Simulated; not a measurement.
System: 2H-WSTe 3 layers, 2H (AA').

The cell holds 9 atoms: 3 Te, 3 W and 3 S. Its edges and angles: a = 3.325 Å, b = 3.325 Å, c = 34.326 Å, α = 90.0°, β = 90.0°, γ = 120.0°. Regions: layer 1: 2H-WSTe, 3 atoms (1 Te, 1 W and 1 S); layer 2: 2H-WSTe, 3 atoms (1 Te, 1 W and 1 S); layer 3: 2H-WSTe, 3 atoms (1 Te, 1 W and 1 S). Vacuum lies along c.

```xyz
9
Lattice="3.3246 0.0000 0.0000 -1.6623 2.8792 0.0000 0.0000 0.0000 34.3258" Properties=species:S:1:pos:R:3
Te    0.0000    1.9194    9.0000
W     0.0000    0.0000   10.9245
S     0.0000    1.9194   12.4103
Te    0.0000    0.0000   15.4636
W     0.0000    1.9194   17.3861
S     0.0000    0.0000   18.8706
Te    0.0000    1.9194   21.9194
W     0.0000    0.0000   23.8452
S     0.0000    1.9194   25.3258
```

Computed with an electronic-structure code: plane-wave DFT, PBE-D3(BJ), built-in PAW (set soft_1); PAW set soft_1. Run with cutoff 420 eV, 18×18×1 k-mesh, smearing width 0.02585 eV, 3 layers, stack 3-layer 2H-WSTe (2H stacking), PAW set soft 1. The main runs have no spin polarisation; a magnetic state could lie lower and would change these results. Spin-orbit coupling is left out, which matters for the bands of elements this heavy.

Predict the electronic bands.

An even count of 108 valence electrons could fill 54 bands, but bands overlap in energy here, so the system is a metal. Of the bands kept, 2 cross the Fermi level on this path.

The electronic bands at the labelled points (eV, zero at the Fermi level):

| point | band 51 | band 52 | band 53 | band 54 | band 55 | band 56 | band 57 | band 58 |
| --- | --- | --- | --- | --- | --- | --- | --- | --- |
| Γ | -0.83 | -0.83 | -0.34 | 0.08 | 1.40 | 1.40 | 2.03 | 2.03 |
| halfway | -1.70 | -1.39 | -1.05 | -0.74 | 0.29 | 1.04 | 1.10 | 1.67 |
| M | -1.69 | -1.31 | -0.95 | -0.62 | 0.81 | 1.01 | 1.58 | 1.64 |
| halfway | -2.14 | -1.69 | -1.07 | -0.39 | 0.56 | 1.17 | 1.32 | 1.72 |
| K | -2.17 | -1.56 | -0.95 | -0.29 | 0.13 | 0.76 | 1.00 | 1.41 |
| halfway | -1.81 | -1.63 | -1.18 | -0.47 | 0.04 | 0.71 | 0.94 | 1.35 |
| Γ | -0.83 | -0.83 | -0.34 | 0.08 | 1.40 | 1.40 | 2.03 | 2.03 |

Measured cost of this study's runs, whether or not they are used above (PBE-D3(BJ), TeWS, 9 atoms, cutoff 420 eV), all on 4 threads of Arm Neoverse V2, shared host:

| run | k-mesh | runs | wall time |
| --- | --- | --- | --- |
| cell relaxation | 12×12×1 | 1 | 3.4 min |
| SCF, bands and DOS | 18×18×1 | 1 | 43 s |
| SCF and bands | 18×18×1 | 4 | 43 to 44 s each |

[Logs are printed without paths, hosts, clocks, repeated set-up lines and the standing remarks that a program may print on its own settings, such as how far it seeks lower states.]

[Hosts, paths, dates, database ids (printed as entryN), source tags and the programs' standing remarks are cut or masked in the printed files.]

[Maps of the electrostatic potential energy from the program leave out the sawtooth potential of an applied field or a dipole correction, so their vacuum need not be flat; planar profiles and work functions include it.]
